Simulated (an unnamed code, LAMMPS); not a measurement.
# Glassy ZnIn2Ga2O7 (108 atoms): cost and accuracy of settings, part 2 of 3

One fixed geometry of glassy ZnIn2Ga2O7 (108 atoms) is solved on a ladder of settings. A setting counts as converged where the r.m.s. difference of forces stays under 1 % of the r.m.s. force.

unnamed code; Kohn-Sham DFT, PBE, PAW (set soft_2), plane waves.

The cell: 18 Ga, 18 In, 63 O and 9 Zn. The quench rate of 10 K/ps is many orders above laboratory rates. The starting topology of bonds comes from the classical model. Sampling is at Γ alone, for a cell whose shortest periodic width is 11 Å.

So far. Step 3 (Plane-wave single point): The r.m.s. force component of 0.74 eV/Å and the pressure of 9.6 GPa set the scale for the differences below.

### Step 4. Functional RPBE

This functional strengthens the gradient correction of exchange, which tends to weaken binding against PBE.

This step: Kohn-Sham DFT, RPBE, PAW (set soft_2), plane waves (unnamed code).

The input, input.yaml:

```yaml
crystal:
  lattice:
    - [10.88286, 0.0, 0.0]
    - [0.0, 10.88286, 0.0]
    - [0.0, 0.0, 10.88286]
  atoms:
    [... the 108 atom lines of step 3 ...]
kpoints:
  mp_grid: { grid: [1, 1, 1] }
hamiltonian:
  xc: rpbe
scf:
  occupations: { method: fermi_dirac, width: 0.05 }
output:
  forces: true
  stress: true
  populations: true
  dos:
    method: { smearing: { sigma: 0.15 } }
    de: 0.1
    projected: { site_lists: { Ga: [Ga], In: [In], O: [O], Zn: [Zn] } }
  eigenvalues: true
```

Run with:

```
$ dft run input.yaml --threads 4 --pin off --max-ram 8192MiB --backend cpu --events-out ev --progress --plain --runs-dir out
```

Numbers of over 12 decimals in the logs are rounded to 6 here.

The program printed:

```text
[...]
Crystal: 108 atoms, lattice volume = 1288.929 Å³
Basis set: ecut = 420 eV, 25269 PW (Γ), exchange–correlation on 150×150×150 points (8 copies of the dense FFT grid, shifted against one another)
Bands: 585, of which v1, the nominal top of the filled ones, is band 477 counted from 1 (476 counted from 0)
Symmetry: 1 space group operations
[...]
k-points: 1
[...]
SCF iter   1: F=—  HF=-234877.875776 eV  |F-HF|=—  |Δ(HF+E_count)|=         —  Δρ=6.17e-3  dr2=4.89e-1  ethr=1.77e-3  ⟨swp⟩=6.0  Hψ=2225  notcnv=0  defer=5
[...]
SCF iter  10: F=—  HF=-234877.759174 eV  |F-HF|=—  |Δ(HF+E_count)|=   4.98e-7  Δρ=4.15e-6  dr2=2.40e-7  ethr=2.84e-10  ⟨swp⟩=2.0  Hψ=961  notcnv=0  defer=101
SCF iter  11: F=-234877.759174 eV  HF=-234877.759174 eV  |F-HF|=4.38e-8  |Δ(HF+E_count)|=   3.97e-7  Δρ=2.34e-6  dr2=6.79e-8  ethr=1.05e-11  ⟨swp⟩=11.0  Hψ=2797  notcnv=0
SCF 1 converged in 11 iterations: F = -234877.759174 eV  dr2 = 6.79e-8
[...]
SCF converged after 11 iterations
Free energy (F): -234877.759174 eV
[...]
Internal energy: -234877.759101 eV  (E = F + TS)
E sigma→0 (E₀):  -234877.759138 eV
Entropy (-TS):   -0.000073 eV (-0.001 meV/atom)
Fermi energy:    9.075236 eV
[...]
Σ components = -234877.759174   (vs F -234877.759174, Δ=0.00e0)
--- Forces (eV/Å), atoms counted from 1 ---
  atom   1  Ga    -0.41758927    -0.81792419     0.52101699
  atom   2  Ga    -0.24221747     0.09200692     0.86155859
  atom   3  Ga    -0.68228644     0.08100414    -0.41330957
  atom   4  Ga     0.82052575     0.30138301     0.52377215
[...]
atom 108  Zn    -0.81603719    -0.05618373    -0.59712345
  max |Σ_I F_I| component: 2.88e-5 eV/Å
--- Stress (GPa, compression-positive) ---
       15.255805       2.306304      -1.291172
        2.306304      12.628904       1.151029
       -1.291172       1.151029      14.009998
  P = ⅓ Tr σ = 13.9649 GPa (139.649 kbar)
--- Band table (eV) ---
[...]
--- Löwdin populations: 108 sites ---
  site symbol       q [e]
     0     Ga     12.0845
     1     Ga     12.0295
     2     Ga     12.0042
[...]
107     Zn     10.5058
  spilling = 0.004073 (of n_electrons = 954.000000)
```

The job ended after 43 s (4 threads of Arm Neoverse V1, shared host; peak memory 2.3 GiB; 2.8 min of CPU time).

Forces differ from the reference by 45 meV/Å r.m.s., 6.2 % of their size; the pressure by +4.4 GPa and the gap by +0.092 eV.

### Step 5. Cutoff 600 eV

A higher cutoff tests whether the basis of the reference is converged. It goes from 420 to 600 eV.

This step: Kohn-Sham DFT, PBE, PAW (set soft_2), plane waves (unnamed code).

input.yaml, the sections that differ from step 4:

```yaml
hamiltonian:
  xc: pbe
output:
  forces: true
  stress: true
  populations: intrinsic
  dos:
    method: { smearing: { sigma: 0.08 } }
    de: 0.1
    projected: { site_lists: { Ga: [Ga], In: [In], O: [O], Zn: [Zn] } }
  eigenvalues: true
basis:
  ecutwfc: "600 eV"
# crystal, kpoints, scf: as in step 4
```

The program printed:

```text
[...]
Crystal: 108 atoms, lattice volume = 1288.929 Å³
Basis set: ecut = 600 eV, 43003 PW (Γ), exchange–correlation on 180×180×180 points (8 copies of the dense FFT grid, shifted against one another)
Bands: 585, of which v1, the nominal top of the filled ones, is band 477 counted from 1 (476 counted from 0)
Symmetry: 1 space group operations
[...]
k-points: 1
[...]
SCF iter   1: F=—  HF=-234470.893726 eV  |F-HF|=—  |Δ(HF+E_count)|=         —  Δρ=2.87e-3  dr2=1.55e-1  ethr=1.77e-3  ⟨swp⟩=6.0  Hψ=2224  notcnv=0  defer=10
[...]
SCF iter  10: F=—  HF=-234470.860379 eV  |F-HF|=—  |Δ(HF+E_count)|=   2.13e-7  Δρ=3.09e-6  dr2=1.30e-7  ethr=9.62e-11  ⟨swp⟩=2.0  Hψ=959  notcnv=0  defer=88
SCF iter  11: F=-234470.860379 eV  HF=-234470.860379 eV  |F-HF|=9.66e-9  |Δ(HF+E_count)|=   9.51e-8  Δρ=1.42e-6  dr2=3.16e-8  ethr=1.05e-11  ⟨swp⟩=11.0  Hψ=2778  notcnv=0
SCF 1 converged in 11 iterations: F = -234470.860379 eV  dr2 = 3.16e-8
[...]
SCF converged after 11 iterations
Free energy (F): -234470.860379 eV
[...]
Internal energy: -234470.860213 eV  (E = F + TS)
E sigma→0 (E₀):  -234470.860296 eV
Entropy (-TS):   -0.000167 eV (-0.002 meV/atom)
Fermi energy:    8.856924 eV
[...]
Σ components = -234470.860379   (vs F -234470.860379, Δ=0.00e0)
--- Forces (eV/Å), atoms counted from 1 ---
  atom   1  Ga    -0.43572063    -0.85790695     0.48978720
  atom   2  Ga    -0.26508263     0.06358549     0.81925473
  atom   3  Ga    -0.65756746     0.05906905    -0.37156442
  atom   4  Ga     0.80500357     0.29367766     0.51834669
[...]
atom 108  Zn    -0.79777540    -0.01392638    -0.51858842
  max |Σ_I F_I| component: 3.28e-5 eV/Å
--- Stress (GPa, compression-positive) ---
       10.839801       2.262470      -1.223968
        2.262470       8.222597       1.121141
       -1.223968       1.121141       9.629393
  P = ⅓ Tr σ = 9.5639 GPa (95.639 kbar)
--- Band table (eV) ---
[...]
--- intrinsic populations: 108 sites ---
  site symbol       q [e]
     0     Ga     12.1179
     1     Ga     12.0580
     2     Ga     12.0334
[...]
107     Zn     10.5247
  spilling = 0.000000 (of n_electrons = 954.000000)
```

It took 73 s on 4 threads; peak memory 3.5 GiB; 4.8 min of CPU time.

Forces differ from the reference by 1.3 meV/Å r.m.s., 0.17 % of their size, well within a tolerance of 1 %; the energy by -4.9 meV/atom and the pressure by -0.026 GPa. It took 73 s and 11 cycles; the reference's time can't be set against it, since the two runs asked for unlike analyses.

### Step 6. Support functions low

With localised support functions most steps grow linearly with size, though the diagonalisation grows faster unless the density matrix is cut; this run measures error and cost at this size.

This step: Kohn-Sham DFT, PBE, PAW (set soft_2), localised support functions (low) (unnamed code).

input.yaml, the sections that differ from step 5:

```yaml
scf:
  occupations: { method: fermi_dirac, width: 0.05 }
  eigensolver: { kind: { support_functions: { accuracy: low } } }
  max_iter: 150
output:
  forces: true
  stress: true
  populations: true
  dos:
    method: { smearing: { sigma: 0.15 } }
    de: 0.1
    projected: { site_lists: { Ga: [Ga], In: [In], O: [O], Zn: [Zn] } }
# crystal, kpoints, hamiltonian: as in step 5
# basis: removed
```

The program printed:

```text
Warning: scf.eigensolver.kind.support_functions: disabling space-group detection — the functions' gradient is summed over unrotated k-points, so no spatial operation reduces the k-mesh or symmetrises the density; time reversal is kept, so that k and −k are solved as one point where they differ and the mesh holds both, and exact exchange and, on two spinor components, a DFT+U term hold to it where the run has them: [...]
settings of this run that can trade accuracy for cost: scf.eigensolver.kind.support_functions; scf.eigensolver.kind.support_functions.accuracy: low [...]
[...]
Crystal: 108 atoms, lattice volume = 1288.929 Å³
Basis set: ecut = 420 eV, 25269 PW (Γ), exchange–correlation on 150×150×150 points (8 copies of the dense FFT grid, shifted against one another)
Bands: 573, of which v1, the nominal top of the filled ones, is band 477 counted from 1 (476 counted from 0)
Symmetry: 1 space group operations
k-points: 1
[...]
SCF iter   1: F=—  HF=-234411.078671 eV  |F-HF|=—  |Δ(HF+E_count)|=         —  Δρ=1.06e-1  dr2=9.79e1  ethr=1.00e-1
[...]
SCF iter  15: F=—  HF=-234470.910579 eV  |F-HF|=—  |Δ(HF+E_count)|=   3.80e-3  Δρ=3.78e-5  dr2=1.32e-5  ethr=2.41e-9  κ⁻¹=1.6e-4(r=7)
SCF iter  16: F=-234470.913718 eV  HF=-234470.913723 eV  |F-HF|=4.48e-6  |Δ(HF+E_count)|=   3.14e-3  Δρ=1.50e-5  dr2=2.61e-6  ethr=1.38e-9
SCF 1 converged in 16 iterations: F = -234470.970487 eV  dr2 = 2.61e-6
[...]
output.dos: on the support functions the solved levels are converged up to 7.436 eV from the Fermi level, so that the curves end at 6.551 eV, below the run's highest bands: a larger scf.n_extra_bands or scf.max_iter (beside forces or a stress its default or more) can extend them
SCF converged after 16 iterations
Stability not checked: this state was not tested for a lower state beside it, because the mixer in use, unlike msr1, does not test its closes by its own steps (another_mixer; see scf.mixing.algorithm and scf.lower_state_search)
Free energy (F): -234470.970487 eV
[...]
Internal energy: -234470.970321 eV  (E = F + TS)
E sigma→0 (E₀):  -234470.970404 eV
Entropy (-TS):   -0.000166 eV (-0.002 meV/atom)
Fermi energy:    8.857437 eV
[...]
Σ components = -234470.970487   (vs F -234470.970487, Δ=0.00e0)
--- Forces (eV/Å), atoms counted from 1 ---
  atom   1  Ga    -0.43561503    -0.85861185     0.48961445
  atom   2  Ga    -0.26557215     0.06380827     0.81881449
  atom   3  Ga    -0.65640286     0.05881839    -0.37050024
  atom   4  Ga     0.80421314     0.29306367     0.51859813
[...]
atom 108  Zn    -0.79783650    -0.01285053    -0.51757408
  max |Σ_I F_I| component: 3.73e-3 eV/Å
--- Stress (GPa, compression-positive) ---
       10.843699       2.262830      -1.223111
        2.262829       8.225283       1.119673
       -1.223112       1.119670       9.633071
  P = ⅓ Tr σ = 9.5674 GPa (95.674 kbar)
--- Band table (eV) ---
[...]
guard bands above this table: 35 of the run's 573 bands (output.publish_guard_bands: true publishes all)
--- Löwdin populations: 108 sites ---
  site symbol       q [e]
     0     Ga     12.1064
     1     Ga     12.0480
     2     Ga     12.0238
[...]
107     Zn     10.5137
  spilling = 0.004097 (of n_electrons = 954.000000)
[...]
```

It took 4.7 min on 4 threads; peak memory 3.6 GiB.

The program notes that the band table was not solved further than the SCF left it and it switched symmetry off.

Keys that differ from the reference: support_functions.accuracy = "low" and scf.max_iter = 150.

Forces differ from the reference by 1.4 meV/Å r.m.s., 0.19 % of their size, well within a tolerance of 1 %; the energy by -5.9 meV/atom and the pressure by -0.023 GPa. It took 4.7 min and 16 cycles; the reference's time can't be set against it, since the two runs asked for unlike analyses.

### Step 7. Functional r2SCAN (500 eV)

The meta-GGA r2SCAN uses the kinetic energy density as well as the density and its gradient. Besides, the cutoff goes from 420 to 500 eV.

This step: Kohn-Sham DFT, r2SCAN, PAW (set soft_2), plane waves (unnamed code).

input.yaml, the sections that differ from step 6:

```yaml
hamiltonian:
  xc: r2scan
scf:
  occupations: { method: fermi_dirac, width: 0.05 }
output:
  forces: true
  stress: true
  populations: true
  dos:
    method: { smearing: { sigma: 0.15 } }
    de: 0.1
    projected: { site_lists: { Ga: [Ga], In: [In], O: [O], Zn: [Zn] } }
  eigenvalues: true
# crystal, kpoints: as in step 6
```

The program printed:

```text
[...]
Crystal: 108 atoms, lattice volume = 1288.929 Å³
Basis set: ecut = 500 eV, 32675 PW (Γ), exchange–correlation on 320×320×320 points (64 copies of the dense FFT grid, shifted against one another)
Bands: 585, of which v1, the nominal top of the filled ones, is band 477 counted from 1 (476 counted from 0)
Symmetry: 1 space group operations
[...]
k-points: 1
[...]
SCF iter   1: F=—  HF=-235003.147737 eV  |F-HF|=—  |Δ(HF+E_count)|=         —  Δρ=1.48e-2  dr2=1.78e0  dr2_τ=3.97e0  ethr=1.77e-3  ⟨swp⟩=6.0  Hψ=2226  notcnv=0  defer=7
[...]
SCF iter  10: F=—  HF=-235004.755681 eV  |F-HF|=—  |Δ(HF+E_count)|=   5.40e-7  Δρ=5.25e-6  dr2=3.30e-7  dr2_τ=3.10e-8  ethr=1.44e-10  ⟨swp⟩=2.0  Hψ=914  notcnv=0  defer=101
SCF iter  11: F=-235004.755681 eV  HF=-235004.755681 eV  |F-HF|=1.11e-9  |Δ(HF+E_count)|=   1.59e-8  Δρ=2.05e-6  dr2=4.91e-8  dr2_τ=6.19e-9  ethr=1.05e-11  ⟨swp⟩=12.0  Hψ=2983  notcnv=0
SCF 1 converged in 11 iterations: F = -235004.755681 eV  dr2 = 4.91e-8
[...]
SCF converged after 11 iterations
Free energy (F): -235004.755681 eV
[...]
Internal energy: -235004.755679 eV  (E = F + TS)
E sigma→0 (E₀):  -235004.755680 eV
Entropy (-TS):   -0.000002 eV (-0.000 meV/atom)
Fermi energy:    8.727265 eV
[...]
Σ components = -235004.755681   (vs F -235004.755681, Δ=0.00e0)
--- Forces (eV/Å), atoms counted from 1 ---
  atom   1  Ga    -0.44899241    -0.98836299     0.44606299
  atom   2  Ga    -0.33129523    -0.00648757     0.81606449
  atom   3  Ga    -0.66070584    -0.02771309    -0.29818644
  atom   4  Ga     0.81593799     0.30328206     0.53378764
[...]
atom 108  Zn    -0.79620968     0.00419397    -0.37745431
  max |Σ_I F_I| component: 8.85e-5 eV/Å
--- Stress (GPa, compression-positive) ---
        4.196687       2.292287      -1.080249
        2.292287       1.469871       1.179040
       -1.080248       1.179039       2.932185
  P = ⅓ Tr σ = 2.8662 GPa (28.662 kbar)
--- Band table (eV) ---
[...]
--- Löwdin populations: 108 sites ---
  site symbol       q [e]
     0     Ga     12.0229
     1     Ga     11.9735
     2     Ga     11.9472
[...]
107     Zn     10.4815
  spilling = 0.004264 (of n_electrons = 954.000000)
```

The job ended after 92 s (4 threads; peak memory 4.1 GiB).

Forces differ from the reference by 90 meV/Å r.m.s., 12 % of their size; the pressure by -6.7 GPa and the gap by +0.48 eV. It took 92 s and 11 cycles; the reference's time can't be set against it, since the two runs asked for unlike analyses.

### Step 8. Cutoff 300 eV

The basis is cut, and this run measures the price in accuracy. It goes from 420 to 300 eV.

This step: Kohn-Sham DFT, PBE, PAW (set soft_2), plane waves (unnamed code).

Changes to input.yaml since step 7:

```diff
@@ -10,3 +10,3 @@
 hamiltonian:
-  xc: r2scan
+  xc: pbe
 scf:
@@ -18,3 +18,3 @@
   dos:
-    method: { smearing: { sigma: 0.15 } }
+    method: { smearing: { sigma: 0.08 } }
     de: 0.1
@@ -22 +22,3 @@
   eigenvalues: true
+basis:
+  ecutwfc: "300 eV"
```

The program printed:

```text
Warning: basis.ecutwfc = 300 eV is below the records' recommended 420 eV, and the density's cutoff is lower with it unless basis.ecutrho_ratio is high enough to keep the records' density cutoff: compare with a run at a higher cutoff
[...]
Crystal: 108 atoms, lattice volume = 1288.929 Å³
Basis set: ecut = 300 eV, 15275 PW (Γ), exchange–correlation on 128×128×128 points (8 copies of the dense FFT grid, shifted against one another)
Bands: 585, of which v1, the nominal top of the filled ones, is band 477 counted from 1 (476 counted from 0)
Symmetry: 1 space group operations
[...]
k-points: 1
[...]
SCF iter   1: F=—  HF=-234439.470349 eV  |F-HF|=—  |Δ(HF+E_count)|=         —  Δρ=1.78e-2  dr2=1.11e0  ethr=1.77e-3  ⟨swp⟩=6.0  Hψ=2189  notcnv=0  defer=6
[...]
SCF iter  11: F=-234439.394601 eV  HF=-234439.394601 eV  |F-HF|=3.17e-9  |Δ(HF+E_count)|=   2.14e-7  Δρ=2.54e-6  dr2=9.38e-8  ethr=1.05e-11  ⟨swp⟩=12.0  Hψ=2528  notcnv=0
SCF 1 converged in 11 iterations: F = -234439.394601 eV  dr2 = 9.38e-8
[...]
SCF converged after 11 iterations
Free energy (F): -234439.394601 eV
[...]
Internal energy: -234439.394375 eV  (E = F + TS)
E sigma→0 (E₀):  -234439.394488 eV
Entropy (-TS):   -0.000226 eV (-0.002 meV/atom)
Fermi energy:    8.831512 eV
[...]
--- Forces (eV/Å), atoms counted from 1 ---
  atom   1  Ga    -0.54448007    -0.90286243     0.46290892
  atom   2  Ga    -0.22869609     0.07430946     0.80765250
  atom   3  Ga    -0.81845841     0.05666477    -0.47066565
  atom   4  Ga     0.83203980     0.38961854     0.49606183
  atom   5  Ga     0.23082600     0.37727761    -0.24823102
  atom   6  Ga    -0.85393761     0.23524958     0.57252894
  atom   7  Ga     1.31038781     0.00914637     0.29496848
  atom   8  Ga     0.58853917    -0.27495922    -0.21043698
  atom   9  Ga     0.27146763    -2.00530620     0.22899629
  atom  10  Ga    -0.18432592    -0.02941610    -0.48801498
  atom  11  Ga    -0.23719164    -0.54802551    -0.71055086
  atom  12  Ga     1.50724266    -0.66028866     0.26142702
  atom  13  Ga    -0.29354313    -0.06228669     0.50934302
  atom  14  Ga     0.37021036    -0.04968955     0.03727332
[...]
atom 107  Zn     0.39258197    -0.31724503     0.32147063
  atom 108  Zn    -0.82080003    -0.00172011    -0.52259258
  max |Σ_I F_I| component: 7.59e-5 eV/Å
--- Stress (GPa, compression-positive) ---
       10.265417       2.264490      -1.335694
        2.264490       7.489334       1.075997
       -1.335694       1.075997       9.088668
  P = ⅓ Tr σ = 8.9478 GPa (89.478 kbar)
--- Band table (eV) ---
[...]
--- Löwdin populations: 108 sites ---
  site symbol       q [e]
     0     Ga     12.0937
     1     Ga     12.0352
     2     Ga     12.0114
[...]
107     Zn     10.5100
  spilling = 0.003719 (of n_electrons = 954.000000)
```

It took 31 s on 4 threads; peak memory 1.5 GiB; 2 min of CPU time.

The program notes that the cutoff lies under the one recommended for these potentials.

Forces differ from the reference by 64 meV/Å r.m.s., 8.7 % of their size, far over a tolerance of 1 %; the energy by +286 meV/atom, the pressure by -0.64 GPa and the gap by -0.030 eV. The setting is coarser than the default on purpose.

### Step 9. RPW86 exchange with PBE correlation+rVV10

The model changes to rPW86 exchange with PBE correlation+rVV10: the semilocal functional is swapped along with the treatment of dispersion, so the differences belong to both.

This step: Kohn-Sham DFT, rPW86 exchange with PBE correlation+rVV10, PAW (set soft_2), plane waves (unnamed code).

input.yaml, the sections that differ from step 8:

```yaml
hamiltonian:
  xc: { exchange: rpw86, correlation: pbe }
  dispersion: rvv10
output:
  forces: true
  stress: true
  populations: true
  dos:
    method: { smearing: { sigma: 0.15 } }
    de: 0.1
    projected: { site_lists: { Ga: [Ga], In: [In], O: [O], Zn: [Zn] } }
  eigenvalues: true
# crystal, kpoints, scf: as in step 8
# basis: removed
```

The program printed:

```text
[...]
Crystal: 108 atoms, lattice volume = 1288.929 Å³
Basis set: ecut = 420 eV, 25269 PW (Γ), exchange–correlation on 180×180×180 points (8 copies of the dense FFT grid, shifted against one another)
Bands: 585, of which v1, the nominal top of the filled ones, is band 477 counted from 1 (476 counted from 0)
Symmetry: 1 space group operations
[...]
k-points: 1
[... 5 lines on functional and potentials left out ...]
rVV10 density: all electrons in the spheres
[...]
SCF iter   1: F=—  HF=-236305.691562 eV  |F-HF|=—  |Δ(HF+E_count)|=         —  Δρ=1.40e-2  dr2=1.52e0  ethr=1.77e-3  ⟨swp⟩=6.0  Hψ=2225  notcnv=0  defer=2
[...]
SCF iter  11: F=—  HF=-236305.070367 eV  |F-HF|=—  |Δ(HF+E_count)|=   3.46e-8  Δρ=4.31e-6  dr2=2.24e-7  ethr=1.05e-11  ⟨swp⟩=11.0  Hψ=2925  notcnv=0
SCF iter  12: F=-236305.070367 eV  HF=-236305.070367 eV  |F-HF|=1.99e-8  |Δ(HF+E_count)|=   5.26e-8  Δρ=1.03e-6  dr2=2.13e-8  ethr=1.05e-11  ⟨swp⟩=2.0  Hψ=1999  notcnv=0
SCF 1 converged in 12 iterations: F = -236305.070367 eV  dr2 = 2.13e-8
[...]
SCF converged after 12 iterations
Free energy (F): -236305.070367 eV
[...]
Internal energy: -236305.069782 eV  (E = F + TS)
E sigma→0 (E₀):  -236305.070075 eV
Entropy (-TS):   -0.000585 eV (-0.005 meV/atom)
Fermi energy:    8.757532 eV
[...]
Σ components = -236305.070367   (vs F -236305.070367, Δ=0.00e0)
--- Forces (eV/Å), atoms counted from 1 ---
  atom   1  Ga    -0.47071782    -0.87421744     0.47022265
  atom   2  Ga    -0.24916225     0.05890088     0.70132547
  atom   3  Ga    -0.63765616     0.19349982    -0.28992166
  atom   4  Ga     0.85279236     0.35873385     0.47924770
[...]
atom 108  Zn    -0.81709400    -0.04134206    -0.72421689
  max |Σ_I F_I| component: 2.52e-5 eV/Å
--- Stress (GPa, compression-positive) ---
       12.988506       2.464470      -1.300999
        2.464470      10.285765       1.159104
       -1.300999       1.159104      11.723205
  P = ⅓ Tr σ = 11.6658 GPa (116.658 kbar)
--- Band table (eV) ---
[...]
--- Löwdin populations: 108 sites ---
  site symbol       q [e]
     0     Ga     12.1127
     1     Ga     12.0450
     2     Ga     12.0252
[...]
107     Zn     10.5258
  spilling = 0.003965 (of n_electrons = 954.000000)
```

The job ended after 66 s (4 threads; peak memory 2.8 GiB; 4.3 min of CPU time).

Keys that differ from the reference: hamiltonian.dispersion = "rvv10", hamiltonian.xc removed, hamiltonian.xc.correlation = "pbe" and hamiltonian.xc.exchange = "rpw86".

Forces differ from the reference by 79 meV/Å r.m.s., 11 % of their size; the pressure by +2.1 GPa and the gap by -0.14 eV.

[end of part 2 of 3]

[Logs are printed without paths, hosts, clocks, repeated set-up lines and the standing remarks that a program may print on its own settings, such as how far it seeks lower states.]

[Hosts, paths, dates, database ids (printed as entryN), source tags and the programs' standing remarks are cut or masked in the printed files.]
